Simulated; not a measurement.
**Mg(0001) + 1 ML H (top) / vacuum / Mg(0001): current against voltage**

Aim: the current through Mg(0001) + 1 ML H (top) / vacuum / Mg(0001) against voltage, with the density solved under bias.

Program: an electronic-structure code. Level of theory: plane-wave DFT, PBE, PAW files; relaxation of a short slab with its outermost layers held, in the first sound run; inputs show where later runs differ. Results are calculated unless marked as measured.

## (1) Set-up

The cell holds 9 atoms: 8 Mg and 1 H. Cell: a = 3.209 Å, b = 3.209 Å, c = 37.636 Å, α = 90.0°, β = 90.0°, γ = 120.0°. It derives from Mg. Vacuum lies along c.

## (2) Relaxing the junction's middle

The distances at the junction aren't known in advance. A short slab of four layers a side finds them cheaply; its lowest layers are held, and so are the top ones, which fixes the distance between the electrodes.

Input file input.yaml:

```yaml
crystal:
  lattice:
    - [3.20927, 0.0, 0.0]
    - [-1.604635, 2.7793093476, 0.0]
    - [0.0, 0.0, 37.635625]
  atoms:
    - { symbol: Mg, position: [0.3333333333, 0.6666666667, 0.1594234186] }
    - { symbol: Mg, position: [0.0, 0.0, 0.228644137] }
    - { symbol: Mg, position: [0.3333333333, 0.6666666667, 0.2978648554] }
    - { symbol: Mg, position: [0.0, 0.0, 0.3670855738] }
    - { symbol: H, position: [0.0, 0.0, 0.420349868] }
    - { symbol: Mg, position: [0.0, 0.0, 0.5532027168] }
    - { symbol: Mg, position: [0.3333333333, 0.6666666667, 0.6224234352] }
    - { symbol: Mg, position: [0.0, 0.0, 0.6916441536] }
    - { symbol: Mg, position: [0.3333333333, 0.6666666667, 0.760864872] }
kpoints:
  mp_grid: { grid: [9, 9, 1] }
hamiltonian:
  xc: pbe
scf:
  occupations: { method: fermi_dirac, width: 0.1 }
relax:
  f_tol: 0.03
  max_steps: 80
  constraints: [{ sites: [0, 1, 8, 7] }]
output:
  write_potential: true
  write_density: true
  volumetric_format: npy
```

Command:

```
dft run input.yaml --threads 8 --pin off --max-ram 14336MiB --backend cpu --events-out ev --progress --plain --runs-dir out
```

Numbers of over 12 decimals in the logs are rounded to 6 here.

The log of the run:

```text
Engine: dft, x86_64-unknown-linux-gnu
Pseudopotentials: kind: paw
Pseudopotential: Mg, paw, valence charge 10, recommended cutoff 420 eV (normal), Mg.paw
Pseudopotential: H, paw, valence charge 1, recommended cutoff 420 eV (normal), H.paw
Functional definition: PBE
  parameter kappa = 0.804
  parameter beta = 0.066725
  exchange = pbe_x(kappa = kappa, mu = beta*pi^2/3)
  correlation = pbe_c(beta = beta)
Crystal: 9 atoms, lattice volume = 335.693 Å³
Basis set: ecut = 420 eV, 6653 PW (Γ), exchange–correlation on 48×48×512 points (8 copies of the dense FFT grid, shifted against one another)
Bands: 50, of which v1, the nominal top of the filled ones, is band 41 counted from 1 (40 counted from 0)
Symmetry: 6 space group operations
Space group: P3m1 (ITA 156), of the structure as read, at distance tolerance 6.9e-5 Å
k-points: 12 of 81 (time reversal used)
Non-local potential: Mg, projectors of the file, l = 0: 3, l = 1: 2, l = 2: 1
Non-local potential: H, projectors of the file, l = 0: 2, l = 1: 1
PAW form: soft (Blöchl's): semilocal exchange-correlation on the pseudo side does not see the compensation charge
PAW one-centre angular grid: Mg, 110 points (default); XC on 64 Gauss nodes
PAW one-centre angular grid: H, 110 points (default); XC on 64 Gauss nodes
Initial density: superposition of atomic densities (neutral atoms: chi_scale 0, normalization atom), corrected by the library's trained network
Initial wavefunctions: pseudopotential atomic-orbital guess
Functional: x = pbe(κ = 0.804, μ = 0.219515), c = pbe(β = 0.066725)
SCF iter   1: F=—  HF=-15406.431524 eV  |F-HF|=—  |Δ(HF+E_count)|=         —  Δρ=1.74e-2  dr2=1.91e2  ethr=1.77e-3  ⟨swp⟩=12.8  Hψ=2990  notcnv=0  defer=4
preconditioner: auto → LDOS  [metal: Δε(μ)=0.101 eV  Ē_g=5.028 eV  σ=0.100 eV  W_gap=0.25  n_scr=24 (ndim 8)  ℏωp=8.4 eV  f_vac=0.353  D(μ)=3.75/eV (n_scr^D=16)  β→1.0]
SCF iter   2: F=—  HF=-15404.078968 eV  |F-HF|=—  |Δ(HF+E_count)|=    2.35e0  Δρ=4.61e-3  dr2=1.59e0  ethr=1.77e-3  ⟨swp⟩=3.9  Hψ=884  notcnv=0  defer=5
SCF iter   3: F=—  HF=-15404.016383 eV  |F-HF|=—  |Δ(HF+E_count)|=   6.26e-2  Δρ=1.54e-3  dr2=3.96e-2  ethr=1.77e-3  ⟨swp⟩=2.6  Hψ=802  notcnv=0  defer=5
SCF iter   4: F=—  HF=-15404.014725 eV  |F-HF|=—  |Δ(HF+E_count)|=   1.66e-3  Δρ=4.37e-4  dr2=3.96e-3  ethr=4.89e-5  ⟨swp⟩=2.0  Hψ=712  notcnv=0  defer=5
SCF iter   5: F=—  HF=-15404.014636 eV  |F-HF|=—  |Δ(HF+E_count)|=   8.89e-5  Δρ=9.67e-5  dr2=4.32e-4  ethr=4.89e-6  ⟨swp⟩=2.1  Hψ=671  notcnv=0  defer=5
SCF iter   6: F=-15404.014609 eV  HF=-15404.014626 eV  |F-HF|=1.73e-5  |Δ(HF+E_count)|=   9.61e-6  Δρ=2.37e-5  dr2=1.92e-5  ethr=2.78e-8  ⟨swp⟩=10.9  Hψ=4600  notcnv=0
SCF 1 converged in 6 iterations: F = -15404.014609 eV  dr2 = 1.92e-5
  greatest PAW one-centre occupation: 1.000 electrons in one spin orbital (limit 2), on the Mg atom at site 3 (counted from 0), in its partial waves of l = 0
relax step   1: F+E_penalty+E_count = -15404.01460892 eV  Δ(F+E_penalty+E_count) = +0.000e0 eV  max|allowed force component| = 1.277e0 eV/Å  Δτ_max = 0.0000 Å  (6 SCF iters, dr2 threshold 2.25e-5 eV, accepted)
Initial density: handed on by an earlier stage of this run
Initial wavefunctions: those handed on with the density
iter 1 solved again at ethr=2.35e-4 eV; its pass at ethr=3.10e-3 eV (dr2=1.90e-1 eV) is discarded
SCF iter   1: F=—  HF=-15404.242306 eV  |F-HF|=—  |Δ(HF+E_count)|=         —  Δρ=6.02e-3  dr2=1.94e-1  ethr=2.35e-4  ⟨swp⟩=1.1  Hψ=2176  notcnv=0  defer=6
preconditioner: auto → LDOS  [metal: Δε(μ)=0.034 eV  Ē_g=4.907 eV  σ=0.100 eV  W_gap=0.08  n_scr=24 (ndim 8)  ℏωp=8.4 eV  f_vac=0.356  D(μ)=4.67/eV (n_scr^D=18)  β→1.0]
SCF iter   2: F=—  HF=-15404.208418 eV  |F-HF|=—  |Δ(HF+E_count)|=   3.39e-2  Δρ=9.19e-4  dr2=9.06e-3  ethr=2.35e-4  ⟨swp⟩=2.0  Hψ=765  notcnv=0  defer=6
SCF iter   3: F=—  HF=-15404.208557 eV  |F-HF|=—  |Δ(HF+E_count)|=   1.39e-4  Δρ=2.74e-4  dr2=7.72e-4  ethr=1.12e-5  ⟨swp⟩=2.0  Hψ=787  notcnv=0  defer=6
SCF iter   4: F=-15404.208503 eV  HF=-15404.208526 eV  |F-HF|=2.31e-5  |Δ(HF+E_count)|=   3.05e-5  Δρ=6.03e-5  dr2=3.02e-5  ethr=1.23e-7  ⟨swp⟩=10.4  Hψ=4427  notcnv=0
SCF 2 converged in 4 iterations: F = -15404.208503 eV  dr2 = 3.02e-5
relax step   2: F+E_penalty+E_count = -15404.20850341 eV  Δ(F+E_penalty+E_count) = -1.939e-1 eV  max|allowed force component| = 6.015e-1 eV/Å  Δτ_max = 0.1981 Å  (4 SCF iters, dr2 threshold 1.00e-4 eV, accepted)
SCF iter   1: F=—  HF=-15404.248092 eV  |F-HF|=—  |Δ(HF+E_count)|=         —  Δρ=3.59e-3  dr2=3.75e-1  ethr=1.64e-3  ⟨swp⟩=4.5  Hψ=1436  notcnv=0  defer=3
preconditioner: auto → LDOS  [metal: Δε(μ)=0.037 eV  Ē_g=4.892 eV  σ=0.100 eV  W_gap=0.09  n_scr=24 (ndim 8)  ℏωp=8.4 eV  f_vac=0.360  D(μ)=4.71/eV (n_scr^D=18)  β→1.0]
SCF iter   2: F=—  HF=-15404.233226 eV  |F-HF|=—  |Δ(HF+E_count)|=   1.49e-2  Δρ=9.43e-4  dr2=2.29e-2  ethr=4.63e-4  ⟨swp⟩=2.0  Hψ=742  notcnv=0  defer=6
SCF iter   3: F=—  HF=-15404.232838 eV  |F-HF|=—  |Δ(HF+E_count)|=   3.87e-4  Δρ=2.03e-4  dr2=5.20e-4  ethr=2.83e-5  ⟨swp⟩=2.0  Hψ=694  notcnv=0  defer=6
SCF iter   4: F=—  HF=-15404.232920 eV  |F-HF|=—  |Δ(HF+E_count)|=   8.19e-5  Δρ=5.83e-5  dr2=3.83e-5  ethr=6.42e-7  ⟨swp⟩=2.0  Hψ=717  notcnv=0  defer=6
SCF iter   5: F=-15404.232919 eV  HF=-15404.232922 eV  |F-HF|=3.23e-6  |Δ(HF+E_count)|=   1.95e-6  Δρ=2.04e-5  dr2=4.26e-6  ethr=2.79e-8  ⟨swp⟩=11.0  Hψ=4584  notcnv=0
SCF 3 converged in 5 iterations: F = -15404.232919 eV  dr2 = 4.26e-6
relax step   3: F+E_penalty+E_count = -15404.23291904 eV  Δ(F+E_penalty+E_count) = -2.442e-2 eV  max|allowed force component| = 3.072e-2 eV/Å  Δτ_max = 0.1594 Å  (5 SCF iters, dr2 threshold 2.26e-5 eV, accepted)
SCF iter   1: F=—  HF=-15404.233948 eV  |F-HF|=—  |Δ(HF+E_count)|=         —  Δρ=7.13e-4  dr2=1.53e-2  ethr=2.38e-4  ⟨swp⟩=3.1  Hψ=1082  notcnv=0  defer=6
preconditioner: auto → LDOS  [metal: Δε(μ)=0.037 eV  Ē_g=4.890 eV  σ=0.100 eV  W_gap=0.09  n_scr=24 (ndim 8)  ℏωp=8.4 eV  f_vac=0.361  D(μ)=4.60/eV (n_scr^D=18)  β→1.0]
SCF iter   2: F=—  HF=-15404.233524 eV  |F-HF|=—  |Δ(HF+E_count)|=   4.25e-4  Δρ=1.79e-4  dr2=6.80e-4  ethr=1.89e-5  ⟨swp⟩=2.0  Hψ=752  notcnv=0  defer=6
SCF iter   3: F=—  HF=-15404.233491 eV  |F-HF|=—  |Δ(HF+E_count)|=   3.31e-5  Δρ=4.25e-5  dr2=1.49e-5  ethr=8.40e-7  ⟨swp⟩=2.0  Hψ=689  notcnv=0  defer=6
SCF iter   4: F=—  HF=-15404.233518 eV  |F-HF|=—  |Δ(HF+E_count)|=   2.69e-5  Δρ=1.43e-5  dr2=2.04e-6  ethr=1.84e-8  ⟨swp⟩=2.1  Hψ=761  notcnv=0  defer=6
SCF iter   5: F=—  HF=-15404.233518 eV  |F-HF|=—  |Δ(HF+E_count)|=   1.94e-8  Δρ=3.14e-6  dr2=1.27e-7  ethr=2.51e-9  ⟨swp⟩=2.0  Hψ=739  notcnv=0  defer=6
SCF iter   6: F=-15404.233518 eV  HF=-15404.233518 eV  |F-HF|=6.74e-9  |Δ(HF+E_count)|=   5.33e-9  Δρ=1.25e-6  dr2=7.87e-9  ethr=1.23e-10  ⟨swp⟩=9.6  Hψ=3501  notcnv=0
SCF 4 converged in 6 iterations: F = -15404.233518 eV  dr2 = 7.87e-9
relax step   4: F+E_penalty+E_count = -15404.23351779 eV  Δ(F+E_penalty+E_count) = -5.987e-4 eV  max|allowed force component| = 6.692e-3 eV/Å  Δτ_max = 0.0268 Å  (6 SCF iters, accepted)
NSCF: frozen V_eff on 12 k-points
the band table was solved once a step of the walk had ended and its energy, with any forces and stress, was formed, with the checks that follow a solve (2781 applications of the Hamiltonian). They found nothing against the state; the energy, forces and stress were not computed again (output.eigenvalues in the input reference)
WARN: The output density's exchange-correlation potential varies sharply where the density is thin. Do not read a vacuum level from v_tot or v_xc, or from such a field of the output density. On a cell that repeats whose density bears no net charge and no dipole along the vacuum's axis use v_es (v_loc + v_h of the components); under efield.dipole_correction with no amplitude use v_es + v_field, which holds any externa [...]
SCF converged after 6 iterations
Free energy (F): -15404.233518 eV
Harris-Foulkes:  -15404.233518 eV  (|F-HF|=6.74e-9)
Internal energy: -15404.086381 eV  (E = F + TS)
E sigma→0 (E₀):  -15404.159949 eV
Entropy (-TS):   -0.147137 eV (-16.349 meV/atom)
Fermi energy:    1.310623 eV
--- Per-component energies (eV) ---
  E_band       = -3203.873965
  E_kinetic    = 608.535330
  E_local      = -49399.636176  (includes V_loc(G=0)·N_el)
  E_nonlocal   = 767.485542
  E_hartree    = 22674.341431
  E_xc         = -233.274507
  E_vxc        = -300.765563  (∫ρ·V_xc dr)
  E_paw        = -2341.299632  (= ΣΔE_a)
  E_vpaw       = -228.178673  (= ΣTr[D̂ρ^β])
  E_aug_tail   = -0.001111  (compensation charges beyond the density's cutoff)
  E_ewald      = 12519.762742
  E_smearing   = -0.147137  (= −TS)
  E_closure    = 0.000000  (closes the sum)
  Σ components = -15404.233518   (vs F -15404.233518, Δ=0.00e0)
--- Forces (eV/Å), atoms counted from 1 ---
  atom   1  Mg     0.00000000    -0.00000000    -0.01450534
  atom   2  Mg    -0.00000000     0.00000000     0.04399270
  atom   3  Mg     0.00000000    -0.00000000    -0.00239110
  atom   4  Mg     0.00000000     0.00000000     0.00668123
  atom   5  H      0.00000000     0.00000000    -0.00638041
  atom   6  Mg     0.00000000     0.00000000    -0.00669194
  atom   7  Mg     0.00000000    -0.00000000     0.00472593
  atom   8  Mg     0.00000000     0.00000000    -0.06558427
  atom   9  Mg     0.00000000    -0.00000000     0.04014828
  max |Σ_I F_I| component: 4.93e-6 eV/Å
--- Band table (eV; the first three rows and the last of 12) ---
  k-point 0: bands = [... 37 lower, -3.1771, -1.8503, -1.4120, -0.2911, 0.3819, 1.8795, 2.6325, 3.8921, ... 5 higher]
  k-point 1: bands = [... 37 lower, -2.9396, -1.6370, -1.1757, -0.0820, 0.6061, 2.0849, 2.8571, 4.1043, ... 5 higher]
  k-point 2: bands = [... 37 lower, -2.2316, -1.0145, -0.4736, 0.5351, 1.2785, 2.6664, 3.5075, 4.6877, ... 5 higher]
  k-point 11: bands = [... 37 lower, 1.0323, 1.0792, 1.6861, 1.7084, 1.7205, 1.7262, 1.7441, 1.8103, ... 5 higher]
--- Relaxed structure (4 steps of the walk, 4 accepted, 0 SCFs on fresh bases) ---
  F+E_penalty+E_count = -15404.23351779 eV   max|allowed force component| = 6.692e-3 eV/Å
  atoms:
    - { symbol: Mg, position: [0.333333, 0.666667, 0.159423] }
    - { symbol: Mg, position: [0.0, -2.375785896462145e-17, 0.228644] }
    - { symbol: Mg, position: [0.333333, 0.666667, 0.297163] }
    - { symbol: Mg, position: [0.0, -2.375785896462145e-17, 0.365584] }
    - { symbol: H, position: [0.0, -2.375785896462145e-17, 0.411472] }
    - { symbol: Mg, position: [0.0, -2.375785896462145e-17, 0.551935] }
    - { symbol: Mg, position: [0.333333, 0.666667, 0.622776] }
    - { symbol: Mg, position: [0.0, -2.375785896462145e-17, 0.691644] }
    - { symbol: Mg, position: [0.333333, 0.666667, 0.760865] }
```

Run time: 7.3 s. Hardware: 8 threads of Intel Xeon at 2.60GHz (Ice Lake), shared host; peak memory 1 GiB.

The steps of the relaxation:

```tsv
step	energy less that of the first step (eV)	largest force component (eV/Å)
1	0.0000	1.2767
2	-0.1939	0.6015
3	-0.2183	0.0307
4	-0.2189	0.0067
```

Forces are held to the 6 operations that the run works with; a distortion that breaks them can't arise in this run.

The atoms that moved most (Å):

```tsv
atom	dx	dy	dz	length
H5	0.000	0.000	-0.334	0.334
Mg4	0.000	0.000	-0.057	0.057
Mg6	0.000	0.000	-0.048	0.048
Mg3	0.000	0.000	-0.026	0.026
Mg7	0.000	0.000	0.013	0.013
```

This step gave:

```yaml
free_energy: -15404.2335 eV
energy_at_zero_smearing: -15404.1599 eV
fermi_energy: 1.311 eV
```

The largest force component on a free atom ends at 0.0067 eV/Å, under the tolerance of 0.03, after 4 steps.

[end of part 1 of 2]

[Logs are printed without paths, hosts, clocks, repeated set-up lines and the standing remarks that a program may print on its own settings, such as how far it seeks lower states.]

[Hosts, paths, dates, database ids (printed as entryN), source tags and the programs' standing remarks are cut or masked in the printed files.]
